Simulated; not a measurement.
# A low-energy model for KVF3 (cubic perovskite) (Pm-3m): bands, U and J

How strongly is the local Coulomb interaction screened in KVF3 (cubic perovskite) (Pm-3m)?

Calculated with an electronic-structure code; non-magnetic LDA, then constrained RPA, plane waves, PAW.

The structure was built from a prototype and need not be the compound's stable phase.

## (1) The starting structure

It takes space group Pm-3m (No. 221, cubic). The conventional cell has a = 3.956 Å, b = 3.956 Å, c = 3.956 Å, α = 90.00°, β = 90.00°, γ = 90.00°. Nearest to K lie 12 F at 2.80 Å. V has 6 F at 1.98 Å nearest. Nearest to F lie 2 V at 1.98 Å and 4 K at 2.80 Å. Farther neighbours and most contacts between anions are not listed.

Coordinates:

```cif
data_structure
_symmetry_space_group_name_H-M 'P 1'
_symmetry_Int_Tables_number 1
_cell_length_a 3.9565
_cell_length_b 3.9565
_cell_length_c 3.9565
_cell_angle_alpha 90.000
_cell_angle_beta 90.000
_cell_angle_gamma 90.000
_cell_volume 61.93
loop_
_atom_site_label
_atom_site_type_symbol
_atom_site_fract_x
_atom_site_fract_y
_atom_site_fract_z
_atom_site_occupancy
K1 K 0.00000 0.00000 0.00000 1
V2 V 0.50000 0.50000 0.50000 1
F3 F 0.50000 0.50000 0.00000 1
F4 F 0.50000 0.00000 0.50000 1
F5 F 0.00000 0.50000 0.50000 1
```

The structure was relaxed with LDA. The structure type comes from a generator and need not be one that this composition takes. The structure was generated from a model, not taken from a measurement. The runs that relaxed it are not among those shown. The program's search for lower electronic states was switched off, so nothing shows that the state found is the lowest. The default PAW set here is soft_2. Its files were made with PBE.

## (2) LDA bands and orbital weights

This step: DFT, LDA, plane waves, PAW.

File input.yaml:

```yaml
crystal:
  lattice:
    - [0.0, -3.95648778, 0.0]
    - [0.0, 0.0, 3.95648778]
    - [-3.95648778, 0.0, 0.0]
  atoms:
    - { symbol: K, position: [0.0, 0.0, 0.0] }
    - { symbol: V, position: [0.5, 0.5, 0.5] }
    - { symbol: F, position: [0.5, 0.5, 0.0] }
    - { symbol: F, position: [0.5, 0.0, 0.5] }
    - { symbol: F, position: [0.0, 0.5, 0.5] }
kpoints:
  mp_grid: { grid: [6, 6, 6] }
  band_path:
    path:
      - [[0.0, 0.0, 0.0], [0.0, 0.5, 0.0], [0.5, 0.5, 0.0], [0.0, 0.0, 0.0], [0.5, 0.5, 0.5], [0.0, 0.5, 0.0]]
      - [[0.5, 0.5, 0.5], [0.5, 0.5, 0.0]]
    npoints: 10
hamiltonian:
  xc: lda
scf:
  occupations: { method: gaussian, width: 0.08 }
  n_extra_bands: 19
  max_iter: 150
  lower_state_search: "off"
output:
  eigenvalues: true
  forces: true
  stress: true
  fatbands: true
  write_density: true
  write_potential: true
  elf: true
  volumetric_format: npy
```

On the command line:

```sh
$ dft run input.yaml --threads 4 --pin off --max-ram 9216MiB --backend cpu --events-out ev --progress --plain --runs-dir out
```

Numbers of over 12 decimals in the logs are rounded to 6 here.

The program printed:

```text
scf.n_extra_bands = 19 over 22 filled bands (N_el = 43.0): the run solves 41 bands
Engine: dft, aarch64-unknown-linux-gnu
Pseudopotentials: kind: paw
Pseudopotential: K, paw, valence charge 9, recommended cutoff 420 eV (normal), K.paw
Pseudopotential: V, paw, valence charge 13, recommended cutoff 420 eV (normal), V.paw
Pseudopotential: F, paw, valence charge 7, recommended cutoff 420 eV (normal), F.paw
Functional definition: SPW92
  exchange = slater_x
  correlation = pw_c
Crystal: 5 atoms, lattice volume = 61.934 Å³
Basis set: ecut = 420 eV, 1213 PW (Γ)
Bands: 41, of which v1, the nominal top of the filled ones, is band 22 counted from 1 (21 counted from 0)
Symmetry: 48 space group operations
Space group: Pm-3m (ITA 221), of the structure as read, at distance tolerance 4.0e-5 Å
k-points: 20 of 216
Non-local potential: K, projectors of the file, l = 0: 3, l = 1: 2, l = 2: 2
Non-local potential: V, projectors of the file, l = 0: 3, l = 1: 2, l = 2: 3, l = 3: 1
Non-local potential: F, projectors of the file, l = 0: 2, l = 1: 2, l = 2: 1
PAW form: soft (Blöchl's): semilocal exchange-correlation on the pseudo side does not see the compensation charge
PAW frozen core: K, regenerated for the run's functional, and the local potential with it (the file was generated under x = pbe(κ = 0.804, μ = 0.219515), c = pbe(β = 0.066725))
PAW frozen core: V, regenerated for the run's functional, and the local potential with it (the file was generated under x = pbe(κ = 0.804, μ = 0.219515), c = pbe(β = 0.066725))
PAW frozen core: F, regenerated for the run's functional, and the local potential with it (the file was generated under x = pbe(κ = 0.804, μ = 0.219515), c = pbe(β = 0.066725))
PAW one-centre angular grid: K, 110 points (default); XC on 64 Gauss nodes
PAW one-centre angular grid: V, 590 points (default); XC on 64 Gauss nodes
PAW one-centre angular grid: F, 110 points (default); XC on 64 Gauss nodes
Initial density: superposition of atomic densities (neutral atoms: chi_scale 0, normalization atom), corrected by the library's trained network
Initial wavefunctions: pseudopotential atomic-orbital guess
Functional: x = slater, c = lda
SCF iter   1: F=—  HF=-6741.683840 eV  |F-HF|=—  |Δ(HF+E_count)|=         —  Δρ=2.05e-2  dr2=1.74e-1  ethr=1.77e-3  ⟨swp⟩=5.3  Hψ=3487  notcnv=0  defer=135
preconditioner: auto → LDOS  [metal: Δε(μ)=0.065 eV  Ē_g=20.492 eV  σ=0.080 eV  W_gap=0.39  n_scr=18 (ndim 8)  ℏωp=27.1 eV  f_vac=0.044  D(μ)=10.32/eV (n_scr^D=170)  β→1.0]
SCF iter   2: F=—  HF=-6741.636070 eV  |F-HF|=—  |Δ(HF+E_count)|=   4.78e-2  Δρ=9.94e-3  dr2=2.48e-2  ethr=4.05e-4  ⟨swp⟩=2.1  Hψ=1471  notcnv=0  defer=213
SCF iter   3: F=—  HF=-6741.628533 eV  |F-HF|=—  |Δ(HF+E_count)|=   7.54e-3  Δρ=2.67e-3  dr2=3.39e-3  ethr=5.76e-5  ⟨swp⟩=2.0  Hψ=1214  notcnv=0  defer=213
SCF iter   4: F=—  HF=-6741.627873 eV  |F-HF|=—  |Δ(HF+E_count)|=   6.59e-4  Δρ=1.04e-3  dr2=6.87e-4  ethr=7.88e-6  ⟨swp⟩=2.5  Hψ=945  notcnv=0  defer=213
SCF iter   5: F=—  HF=-6741.627781 eV  |F-HF|=—  |Δ(HF+E_count)|=   9.28e-5  Δρ=6.25e-4  dr2=3.12e-4  ethr=1.60e-6  ⟨swp⟩=1.0  Hψ=607  notcnv=0  defer=213
SCF iter   6: F=—  HF=-6741.627717 eV  |F-HF|=—  |Δ(HF+E_count)|=   6.35e-5  Δρ=4.19e-4  dr2=1.02e-4  ethr=7.26e-7  ⟨swp⟩=1.8  Hψ=639  notcnv=0  defer=213
SCF iter   7: F=—  HF=-6741.627691 eV  |F-HF|=—  |Δ(HF+E_count)|=   2.65e-5  Δρ=9.12e-5  dr2=4.61e-6  ethr=2.37e-7  ⟨swp⟩=2.0  Hψ=872  notcnv=0  defer=213
SCF iter   8: F=—  HF=-6741.627697 eV  |F-HF|=—  |Δ(HF+E_count)|=   6.82e-6  Δρ=1.21e-5  dr2=4.08e-8  ethr=2.33e-10  ⟨swp⟩=13.4  Hψ=5808  notcnv=0
SCF iter   9: F=-6741.627698 eV  HF=-6741.627698 eV  |F-HF|=1.16e-10  |Δ(HF+E_count)|=   6.38e-8  Δρ=1.81e-6  dr2=1.26e-9  ethr=9.49e-11  ⟨swp⟩=4.7  Hψ=3133  notcnv=0
SCF 1 converged in 9 iterations: F = -6741.627698 eV  dr2 = 1.26e-9
  greatest PAW one-centre occupation: 1.000 electrons in one spin orbital (limit 2), on the V atom at site 1 (counted from 0), in its partial waves of l = 0
NSCF: frozen V_eff on 62 k-points
SCF converged after 9 iterations
Free energy (F): -6741.627698 eV
Harris-Foulkes:  -6741.627698 eV  (|F-HF|=1.16e-10)
Internal energy: -6741.593969 eV  (E = F + TS)
E sigma→0 (E₀):  -6741.610833 eV
Entropy (-TS):   -0.033729 eV (-6.746 meV/atom)
Fermi energy:    11.108204 eV
--- Per-component energies (eV) ---
  E_band       = -362.604063
  E_kinetic    = 1209.394059
  E_local      = -3475.167249  (includes V_loc(G=0)·N_el)
  E_nonlocal   = 207.665800
  E_hartree    = 1380.475637
  E_xc         = -495.905729
  E_vxc        = -630.831840  (∫ρ·V_xc dr)
  E_paw        = -2370.077517  (= ΣΔE_a)
  E_vpaw       = -434.621099  (= ΣTr[D̂ρ^β])
  E_aug_tail   = 0.006370  (compensation charges beyond the density's cutoff)
  E_ewald      = -3198.928745
  E_core_change = 0.943405  (= ΣΔE_core)
  E_smearing   = -0.033729  (= −TS)
  E_closure    = -0.000000  (closes the sum)
  Σ components = -6741.627698   (vs F -6741.627698, Δ=0.00e0)
--- Forces (eV/Å), atoms counted from 1 ---
  atom   1  K     -0.00000000     0.00000000     0.00000000
  atom   2  V     -0.00000000     0.00000000     0.00000000
  atom   3  F     -0.00000000     0.00000000    -0.00000000
  atom   4  F     -0.00000000     0.00000000     0.00000000
  atom   5  F     -0.00000000     0.00000000     0.00000000
  max |Σ_I F_I| component: 1.21e-28 eV/Å
--- Stress (GPa, compression-positive) ---
        0.011975       0.000000      -0.000000
        0.000000       0.011975       0.000000
       -0.000000       0.000000       0.011975
  P = ⅓ Tr σ = 0.0120 GPa (0.120 kbar)
--- Band table (eV; the first three rows and the last of 20) ---
  k-point 0: bands = [... 18 lower, 3.3686, 3.3686, 10.2191, 10.2191, 10.2191, 11.5430, 11.7851, 11.7851, ... 15 higher]
  k-point 1: bands = [... 18 lower, 3.3048, 3.3048, 10.2498, 10.4545, 10.4545, 11.8020, 11.9306, 12.2494, ... 15 higher]
  k-point 2: bands = [... 18 lower, 3.2066, 3.2066, 10.3128, 10.9300, 10.9300, 11.8290, 12.5433, 13.3583, ... 15 higher]
  k-point 19: bands = [... 18 lower, 3.7145, 3.7145, 11.8135, 11.8135, 11.8135, 14.2758, 14.2758, 14.6222, ... 15 higher]
```

Run time: 4.6 s. Hardware: 4 threads of Arm Neoverse N1, shared host; peak memory 0.38 GiB.

Numbers from this step:

| Item | Value |
| --- | --- |
| pressure | 0.01198 GPa |

Electronic bands along the path, in eV, zero at the Fermi level:

| point | band 18 | band 19 | band 20 | band 21 | band 22 | band 23 | band 24 | band 25 |
| --- | --- | --- | --- | --- | --- | --- | --- | --- |
| Γ | -7.74 | -7.74 | -7.74 | -0.89 | -0.89 | -0.89 | 0.43 | 0.68 |
| halfway | -8.19 | -7.86 | -7.86 | -0.83 | -0.42 | -0.42 | 0.71 | 1.14 |
| X | -8.32 | -7.94 | -7.94 | -0.76 | 0.06 | 0.06 | 0.73 | 1.73 |
| halfway | -8.24 | -8.20 | -7.69 | -0.35 | 0.06 | 0.35 | 1.06 | 2.39 |
| M | -8.27 | -8.27 | -7.42 | 0.05 | 0.05 | 0.67 | 1.16 | 3.16 |
| halfway | -8.14 | -8.07 | -7.78 | -0.40 | -0.37 | -0.05 | 0.98 | 1.87 |
| Γ | -7.74 | -7.74 | -7.74 | -0.89 | -0.89 | -0.89 | 0.43 | 0.68 |
| halfway | -7.86 | -7.86 | -7.74 | -0.04 | -0.04 | -0.04 | 1.88 | 1.88 |
| R | -7.39 | -7.39 | -7.39 | 0.71 | 0.71 | 0.71 | 3.17 | 3.17 |
| halfway | -7.86 | -7.78 | -7.64 | -0.03 | 0.32 | 0.38 | 1.87 | 2.53 |
| X | -8.32 | -7.94 | -7.94 | -0.76 | 0.06 | 0.06 | 0.73 | 1.73 |
| jump to R | -7.39 | -7.39 | -7.39 | 0.71 | 0.71 | 0.71 | 3.17 | 3.17 |
| halfway | -7.72 | -7.72 | -7.40 | 0.34 | 0.34 | 0.69 | 2.12 | 3.17 |
| M | -8.27 | -8.27 | -7.42 | 0.05 | 0.05 | 0.67 | 1.16 | 3.16 |

Of the projections kept (V 3d, F 2p), the largest for each band there; the rest of the weight can lie on other orbitals:

| point | band 18 | band 19 | band 20 | band 21 | band 22 | band 23 | band 24 | band 25 |
| --- | --- | --- | --- | --- | --- | --- | --- | --- |
| Γ | F 2p 0.98 | F 2p 0.98 | F 2p 0.98 | V 3d 0.97 | V 3d 0.97 | V 3d 0.97 | - | V 3d 0.92 |
| X | F 2p 0.98 | F 2p 0.99 | F 2p 0.99 | V 3d 0.99 | V 3d 0.92 | V 3d 0.92 | V 3d 0.93 | V 3d 0.74 |
| M | F 2p 0.97 | F 2p 0.97 | F 2p 1.00 | V 3d 0.91 | V 3d 0.91 | V 3d 0.87 | V 3d 0.85 | V 3d 0.79 |
| Γ | F 2p 0.98 | F 2p 0.98 | F 2p 0.98 | V 3d 0.97 | V 3d 0.97 | V 3d 0.97 | - | V 3d 0.92 |
| R | F 2p 1.00 | F 2p 1.00 | F 2p 1.00 | V 3d 0.88 | V 3d 0.88 | V 3d 0.88 | V 3d 0.79 | V 3d 0.79 |
| X | F 2p 0.98 | F 2p 0.99 | F 2p 0.99 | V 3d 0.99 | V 3d 0.92 | V 3d 0.92 | V 3d 0.93 | V 3d 0.74 |

ELF in the ac plane at fractional y = 0.500, with atoms of V and F within 0.2 Å of it. It is the smooth field of the valence electrons, not physical close to the nuclei.

Values, 14 rows by 14 columns, each cell a mean:
```
0.01 0.01 0.06 0.29 0.65 0.80 0.72 0.63 0.75 0.78 0.56 0.20 0.03 0.01
0.03 0.02 0.03 0.15 0.44 0.71 0.79 0.79 0.78 0.64 0.35 0.10 0.02 0.03
0.25 0.17 0.07 0.06 0.15 0.30 0.41 0.45 0.39 0.25 0.12 0.05 0.10 0.20
0.62 0.52 0.25 0.09 0.08 0.11 0.11 0.11 0.12 0.10 0.08 0.12 0.35 0.56
0.79 0.76 0.53 0.17 0.14 0.37 0.47 0.46 0.47 0.29 0.10 0.25 0.64 0.78
0.69 0.77 0.71 0.25 0.18 0.60 0.74 0.74 0.74 0.47 0.12 0.39 0.78 0.75
0.47 0.68 0.75 0.28 0.17 0.60 0.73 0.71 0.74 0.46 0.11 0.45 0.79 0.63
0.64 0.75 0.72 0.26 0.18 0.61 0.74 0.73 0.74 0.47 0.11 0.41 0.79 0.72
0.80 0.79 0.61 0.19 0.16 0.48 0.61 0.60 0.60 0.37 0.11 0.30 0.71 0.80
0.70 0.61 0.33 0.11 0.09 0.16 0.18 0.17 0.18 0.14 0.08 0.15 0.44 0.65
0.36 0.26 0.10 0.06 0.11 0.19 0.26 0.28 0.25 0.17 0.09 0.06 0.15 0.29
0.07 0.05 0.04 0.10 0.33 0.61 0.72 0.75 0.71 0.53 0.25 0.07 0.03 0.06
0.01 0.01 0.05 0.26 0.61 0.79 0.75 0.68 0.77 0.76 0.52 0.17 0.02 0.01
0.01 0.01 0.07 0.36 0.70 0.80 0.64 0.47 0.69 0.79 0.62 0.25 0.03 0.01
```
Columns run along a (4.0 Å), rows up along c (4.0 Å). Atoms in or near the plane, at fractional coordinates: V at (0.50, 0.50), F at (0.50, 0.00), F at (0.00, 0.50).

Valence density in the ac plane at fractional y = 0.500, with atoms of V and F within 0.2 Å of it. It is the smooth field of the valence electrons, not physical close to the nuclei.

Ten even steps from '0' (0 e/Å³) to '9' (15 e/Å³), each cell a mean:
```
00000145310000
00000012100000
00000000000000
00000000000000
10000012100001
53000256410013
84100379620025
63100267510014
21000123200001
00000000000000
00000000000000
00000011000000
00000134300000
00000268510000
```
Columns run along a (4.0 Å), rows up along c (4.0 Å). Atoms in or near the plane, at fractional coordinates: V at (0.50, 0.50), F at (0.50, 0.00), F at (0.00, 0.50).

## (3) Constrained RPA: V t2g, bands v2 to c1, 4×4×4 mesh, medium accuracy

Constrained RPA screens the interaction with every transition except those inside the target bands, which a later many-body model would treat itself.

This step: constrained RPA on LDA, plane waves, PAW.

input.yaml, the sections that differ from step 2:

```yaml
kpoints:
  mp_grid: { grid: [6, 6, 6] }
output:
  crpa:
    kmesh: [4, 4, 4]
    target_bands: [v2, c1]
    projections: [{ species: V, l: d, shell: 3, orbitals: [dxz, dyz, dxy] }]
  local_orbitals:
    kmesh: [8, 8, 8]
    orbitals: [{ species: V, l: d, shell: 3, orbitals: [dxz, dyz, dxy] }]
    window: { bands: [v2, c1] }
    seedname: lo
# crystal, hamiltonian, scf: as in step 2
```

The program printed:

```text
[...]
Crystal: 5 atoms, lattice volume = 61.934 Å³
Basis set: ecut = 420 eV, 1213 PW (Γ)
Bands: 41, of which v1, the nominal top of the filled ones, is band 22 counted from 1 (21 counted from 0)
Symmetry: 48 space group operations
[...]
k-points: 20 of 216
[...]
SCF iter   1: F=—  HF=-6741.683843 eV  |F-HF|=—  |Δ(HF+E_count)|=         —  Δρ=2.05e-2  dr2=1.74e-1  ethr=1.77e-3  ⟨swp⟩=5.3  Hψ=3487  notcnv=0  defer=135
[...]
SCF iter   8: F=-6741.627698 eV  HF=-6741.627697 eV  |F-HF|=5.74e-8  |Δ(HF+E_count)|=   8.61e-7  Δρ=1.22e-5  dr2=4.11e-8  ethr=2.33e-10  ⟨swp⟩=8.7  Hψ=4018  notcnv=0
SCF 1 converged in 8 iterations: F = -6741.627698 eV  dr2 = 4.11e-8
[...]
NSCF: frozen V_eff on 38 k-points
[...]
cRPA screening: q 1/64
cRPA screening: q 2/64
cRPA screening: q 8/64 (q-point 3)
cRPA screening: q 11/64 (q-point 6)
cRPA screening: q 23/64 (q-point 7)
cRPA screening: q 35/64 (q-point 11)
cRPA screening: q 38/64 (q-point 22)
cRPA screening: q 46/64 (q-point 23)
cRPA screening: q 58/64 (q-point 27)
cRPA screening: q 64/64 (q-point 43)
SCF converged after 8 iterations
Free energy (F): -6741.627698 eV
[...]
Internal energy: -6741.593969 eV  (E = F + TS)
E sigma→0 (E₀):  -6741.610833 eV
Entropy (-TS):   -0.033729 eV (-6.746 meV/atom)
Fermi energy:    11.108227 eV
[...]
--- Band table (eV; the first three rows and the last of 20) ---
  k-point 0: bands = [... 18 lower, 3.3685, 3.3685, 10.2191, 10.2191, 10.2191, 11.5429, 11.7851, 11.7851, ... 15 higher]
  k-point 1: bands = [... 18 lower, 3.3047, 3.3047, 10.2498, 10.4545, 10.4545, 11.8021, 11.9306, 12.2494, ... 15 higher]
  k-point 2: bands = [... 18 lower, 3.2065, 3.2065, 10.3128, 10.9300, 10.9300, 11.8291, 12.5433, 13.3583, ... 15 higher]
  k-point 19: bands = [... 18 lower, 3.7144, 3.7144, 11.8136, 11.8136, 11.8136, 14.2758, 14.2758, 14.6222, ... 15 higher]
--- cRPA (band scheme, projected local orbitals): target bands 21..23 (1-based), 3 Wannier function(s), 4×4×4 mesh, 46 bands' worth read of 51 solved, ecut_chi 136.0 eV, v(q+G=0) probe_charge, pair densities all_electron ---
  bands read: the sum over 46 bands ends inside a degenerate multiplet in 25 slots, whose members it reads at an even weight; the widest, k=0: bands 45 to 47 (counted from 1) at 2/3 each
  χ-basis size per q: N_G = 208..251
  window electrons = 3.0000, filled by tetrahedron_uncorrected; constrained ε̄⁻¹(q = 0, 0) head = 0.379991; min gauge Gram eig = 0.8746
  Kanamori averages over each shell's own Wannier functions (sites counted from 0, functions from 1):
    Site 1, 3D, 3 of 5 d orbitals (Wannier functions 1, 2, 3; wannier90's mr 2, 3, 5):
      screened: U = 6.5355 eV, U' = 5.5499 eV, J = 0.4718 eV
      screened, to within: U = 8.3e-3 eV, U' = 8.3e-3 eV, J = 1.4e-3 eV
      bare: V = 17.3939 eV, V' = 16.1247 eV, J = 0.6330 eV
  Hermiticity witness max|P − P†| over intra, direct and exchange elements: 1.78e-15 eV (screened), 1.39e-19 eV (bare)
  Reality witness max|Im| over intra, direct and exchange elements: 1.28e-19 eV (screened), 9.69e-20 eV (bare)
```

Run time: 52 s. Hardware: 4 threads; peak memory 0.53 GiB.

Numbers from this step:

* U: 6.535 eV
* U prime (inter-orbital): 5.550 eV
* J: 0.4718 eV
* bare V: 17.39 eV
* bare J: 0.6330 eV
* stated bound on U: 0.008244 eV
* U over bare V: 0.3757
* electrons in the window: 3.000
* head of the constrained inverse dielectric matrix: 0.3800
* least eigenvalue of the projection's overlap: 0.8746
* target functions: 3
* bands in the sums: 46
* r.m.s. miss of the model bands: 4.98e-5 eV
* width of the target bands: 1.594 eV
* weight of the projected orbitals in the window: 0.9203

On the V t2g shell, screening brings the on-site interaction from 17.4 eV down to U = 6.54 eV.

Kanamori averages over each shell's functions. Crpa shells, by row:

| site | element | shell | orbitals | U (eV) | U' (eV) | J (eV) | bare V (eV) | bare V' (eV) | bare J (eV) | bound on U (eV) |
| --- | --- | --- | --- | --- | --- | --- | --- | --- | --- | --- |
| 2 | V | 3D | 3 | 6.535 | 5.55 | 0.4718 | 17.39 | 16.12 | 0.633 | 0.008244 |

Density-density elements U_iijj, eV. U matrix, by row:

| orbital | V2 dxz | V2 dyz | V2 dxy |
| --- | --- | --- | --- |
| V2 dxz | 6.535 | 5.55 | 5.55 |
| V2 dyz | 5.55 | 6.535 | 5.55 |
| V2 dxy | 5.55 | 5.55 | 6.535 |

Exchange elements U_ijji, eV. J matrix, by row:

| orbital | V2 dxz | V2 dyz | V2 dxy |
| --- | --- | --- | --- |
| V2 dxz | - | 0.472 | 0.472 |
| V2 dyz | 0.472 | - | 0.472 |
| V2 dxy | 0.472 | 0.472 | - |

Projected local orbitals of the target window. Electronic bands along the path, in eV, zero at the Fermi level; # counts the bands kept:

| point | #1 | #2 | #3 |
| --- | --- | --- | --- |
| Γ | -0.89 | -0.89 | -0.89 |
| halfway | -0.83 | -0.42 | -0.42 |
| X | -0.76 | 0.06 | 0.06 |
| halfway | -0.35 | 0.06 | 0.35 |
| M | 0.05 | 0.05 | 0.67 |
| halfway | -0.40 | -0.37 | -0.05 |
| Γ | -0.89 | -0.89 | -0.89 |
| halfway | -0.04 | -0.04 | -0.04 |
| R | 0.71 | 0.71 | 0.71 |
| halfway | -0.03 | 0.32 | 0.38 |
| X | -0.76 | 0.06 | 0.06 |
| jump to R | 0.71 | 0.71 | 0.71 |
| halfway | 0.34 | 0.34 | 0.69 |
| M | 0.05 | 0.05 | 0.67 |

The same for Kohn-Sham, solved directly:

| point | #1 | #2 | #3 |
| --- | --- | --- | --- |
| Γ | -0.89 | -0.89 | -0.89 |
| X | -0.76 | 0.06 | 0.06 |
| M | 0.05 | 0.05 | 0.67 |
| Γ | -0.89 | -0.89 | -0.89 |
| R | 0.71 | 0.71 | 0.71 |
| X | -0.76 | 0.06 | 0.06 |
| R | 0.71 | 0.71 | 0.71 |
| M | 0.05 | 0.05 | 0.67 |

The first set of electronic bands as a text plot (rows in eV):

```
    0.7 |              *                     *****        *******
    0.6 |             * *                        **
    0.5 |            *   *                  *    **        *
    0.5 |           *                              *        *
    0.4 |                 *                *      ***
    0.3 |                                  *        *        *
    0.3 |          *                                 *
    0.2 |         *        **            **        * **
    0.1 |                                **           **      *
    0.1 |       ********                                **     **
    0.0 |      *      * **
   -0.1 |                *   *          *           *
   -0.1 |     *      *    *
   -0.2 |
   -0.3 |    *      *      **          *             *
   -0.3 |                     *
   -0.4 |   *                *
   -0.5 |          *                                  *
   -0.5 |                     **     **
   -0.6 |         *                                    *
   -0.7 |                      *
   -0.7 |  *     *              *   *                   *
   -0.8 | *  ****               *                        *
   -0.9 |****                    ***
         Γ      X      M          Γ            R        X|R     M
```

Onsite levels, by row:

| orbital | level less Fermi level (eV) |
| --- | --- |
| V2 dxz | -0.0203 |
| V2 dyz | -0.0203 |
| V2 dxy | -0.0203 |

Largest distinct elements between sites. Hoppings, by row:

| from | to | cell | distance (Å) | t (eV) |
| --- | --- | --- | --- | --- |
| V2 dxz | V2 dxz | 0 -1 0 | 3.956 | -0.1861 |
| V2 dyz | V2 dyz | 1 -1 0 | 5.595 | -0.0162 |
| V2 dxz | V2 dxz | -1 0 0 | 3.956 | -0.0074 |
| V2 dxy | V2 dxy | -2 0 0 | 7.913 | 0.0041 |
| V2 dxy | V2 dxy | 1 1 0 | 5.595 | -0.0037 |
| V2 dxz | V2 dxz | -1 1 1 | 6.853 | -0.0028 |
| V2 dyz | V2 dxy | 0 -1 -1 | 5.595 | -0.0017 |
| V2 dxy | V2 dxy | 1 0 2 | 8.847 | -0.0014 |
| V2 dxy | V2 dxz | 1 1 -2 | 9.691 | -6.00e-4 |
| V2 dxz | V2 dxz | 0 2 -2 | 11.19 | -5.00e-4 |
| V2 dxy | V2 dxy | 2 -1 -1 | 9.691 | 4.00e-4 |
| V2 dxz | V2 dyz | 2 0 1 | 8.847 | -3.00e-4 |

(Continued in part 2 of 2.)

[Paths, hosts, dates, memory and timing lines, banners, echoed tables and standing remarks are left out of the program output.]

[Logs are printed without paths, hosts, clocks, repeated set-up lines and the standing remarks that a program may print on its own settings, such as how far it seeks lower states.]

[Runs of the session that timed out or met a known fault of the program may be left out.]

[Hosts, paths, dates, database ids (printed as entryN), source tags and the programs' standing remarks are cut or masked in the printed files.]
